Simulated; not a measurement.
Planning a run of the program on TeMoS (2H monolayer (Janus)). The input:

```yaml
crystal:
  lattice:
    - [3.3671754282, 0.0, 0.0]
    - [-1.6835877141, 2.9160594598, 0.0]
    - [0.0, 0.0, 30.0]
  atoms:
    - { symbol: Mo, position: [0.3333333333, 0.6666666667, 0.5072013274] }
    - { symbol: S, position: [0.6666666667, 0.3333333333, 0.5562519844] }
    - { symbol: Te, position: [0.6666666667, 0.3333333333, 0.4437480156] }
  periodic: [true, true, false]
kpoints:
  mp_grid: { grid: [9, 9, 1] }
hamiltonian:
  xc: pbe
scf:
  occupations: { method: fixed }
gw:
  n_empty_bands: 126
  ecut_chi: 33.0
  qp_bands: [v2, c2]
  qp_kpoints: band_edges
  screening: { model: contour_deformation }
```

```sh
dft run input.yaml --threads 3 --pin off --max-ram 92160MiB --backend cuda --events-out ev --progress --plain --runs-dir out --devices 1 --max-vram 13GiB
```

**Question.** How long will it take on 1 × NVIDIA H100 80GB HBM3 (shared by 6 runs) with 3 threads of AMD EPYC 7R13 (Zen 3), shared host, and how much memory?

It took 33 s; on shared hardware allow 16 s to 65 s. Peak host memory was 1.3 GiB. The sizes that set the cost: 5825 plane waves a state, 12 irreducible k points, 144 bands summed, 143 plane waves in the screening and 8 SCF cycles.

The screening grows as filled bands × empty bands × pairs of k points, times the square of the screening basis for the matrix.

[Paths, hosts, dates, memory and timing lines, banners, echoed tables and standing remarks are left out of the program output.]

[Logs are printed without paths, hosts, clocks, repeated set-up lines and the standing remarks that a program may print on its own settings, such as how far it seeks lower states.]

[Runs of the session that timed out or met a known fault of the program may be left out.]

[Cells called generated may have been cut or substituted from an entry of the Crystallography Open Database or the Materials Project.]

[Hosts, paths, dates, database ids (printed as entryN), source tags and the programs' standing remarks are cut or masked in the printed files.]
